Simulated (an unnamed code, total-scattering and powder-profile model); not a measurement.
# Reading a pair distribution function

The sample is crystalline Li3Cr. Simulated PDF in the usual small-box form: Gaussian pair peaks weighted by bi bj/⟨b⟩² (atomic numbers for X-rays), the baseline −4πρ₀r, resolution damping and a Fourier cut at Qmax. Settings: X-ray weights (bi = Z), Uiso Cr 0.01, Li 0.0162 Å², Qmax 27 Å⁻¹, Qdamp 0.04 Å⁻¹, Qbroad 0.017 Å⁻¹, δ₂ 2 Å², r up to 20.0 Å.

```text
 0.90  -0.63   1.00  -0.70   1.10  -0.77   1.20  -0.84
 1.30  -0.91   1.40  -0.98   1.50  -1.05   1.60  -1.12
 1.70  -1.19   1.80  -1.26   1.90  -1.33   2.00  -1.40
 2.10  -1.47   2.20  -1.54   2.30  -1.61   2.40  -1.67
 2.50  -1.68   2.60  -1.38   2.70  -0.15   2.80   2.32
 2.90   4.47   3.00   3.98   3.10   1.34   3.20  -0.98
 3.30  -2.02   3.40  -2.33   3.50  -2.43   3.60  -2.50
 3.70  -2.53   3.80  -2.32   3.90  -1.09   4.00   2.14
 4.10   5.83   4.20   5.88   4.30   2.15   4.40  -1.32
 4.50  -2.76   4.60  -3.07   4.70  -2.88   4.80  -1.96
 4.90   0.10   5.00   2.55   5.10   3.42   5.20   1.77
 5.30  -0.87   5.40  -2.70   5.50  -3.18   5.60  -1.93
 5.70   1.95   5.80   7.04   5.90   8.34   6.00   4.20
 6.10  -0.76   6.20  -3.02   6.30  -2.83   6.40  -1.27
 6.50   0.38   6.60   0.62   6.70  -0.85   6.80  -2.65
 6.90  -3.27   7.00  -1.95   7.10   0.63   7.20   1.84
 7.30   0.22   7.40  -2.06   7.50  -2.21   7.60   0.03
 7.70   2.73   7.80   3.24   7.90   0.99   8.00  -1.79
 8.10  -2.82   8.20  -1.96   8.30  -1.18   8.40  -1.93
 8.50  -3.04   8.60  -2.73   8.70  -1.18   8.80  -0.17
 8.90  -0.68   9.00  -1.07   9.10   1.59   9.20   6.78
 9.30   8.90   9.40   5.05   9.50  -0.25   9.60  -2.61
 9.70  -2.80   9.80  -2.78   9.90  -2.15  10.00   1.00
10.10   5.68  10.20   7.16  10.30   4.28  10.40   1.77
10.50   2.03  10.60   2.29  10.70   0.23  10.80  -3.02
10.90  -5.39  11.00  -6.18  11.10  -5.57  11.20  -3.91
11.30  -2.14  11.40  -1.50  11.50  -1.88  11.60  -1.78
11.70  -1.01  11.80  -1.10
```
(pairs of r in Å and G in Å⁻²)

**Question.** Assign the peaks at low r and give the coordination.

| maximum (Å) | G (Å⁻²) | heaviest pairs near it |
| --- | --- | --- |
| 2.93 | 4.7 | Cr–Li 2.936 Å, 12 per Cr on average |
| 4.15 | 6.5 | Cr–Cr 4.153 Å, 6 per Cr on average |

Weights bi bj/⟨b⟩² an atom pair: Cr–Cr 8.46, Cr–Li 1.06, Li–Li 0.13.

Further pairs under 3.3 Å, not among the heaviest above: Li–Li 2.936 Å, 8 per Li.

Below the shortest distance G follows −4πρ₀r with ρ₀ = 0.0559 Å⁻³, a slope of -0.702 Å⁻³. The cut at Qmax adds ripples of period 2π/Qmax = 0.23 Å.

The structure:

Space group Pm-3m (no. 221), a = 4.1526 Å.

| site | atom | x | y | z |
| --- | --- | --- | --- | --- |
| 1a | Cr | 0 | 0 | 0 |
| 3c | Li | 1/2 | 1/2 | 0 |

The structure is made up (other elements in a known structure type) and was relaxed with DFT (PBEsol) in that symmetry; it need not be stable.

Measured cost: 12 s on 4 threads of Intel Xeon Platinum 8259CL at 2.50GHz (Skylake/Cascade Lake), shared host (unnamed code, cell relaxation, PBEsol, spin-polarised, Li3Cr, 4 atoms, k-mesh 7×7×7, cutoff 420 eV).

[Logs are printed without paths, hosts, clocks, repeated set-up lines and the standing remarks that a program may print on its own settings, such as how far it seeks lower states.]

[A formula made up here can match a known compound.]
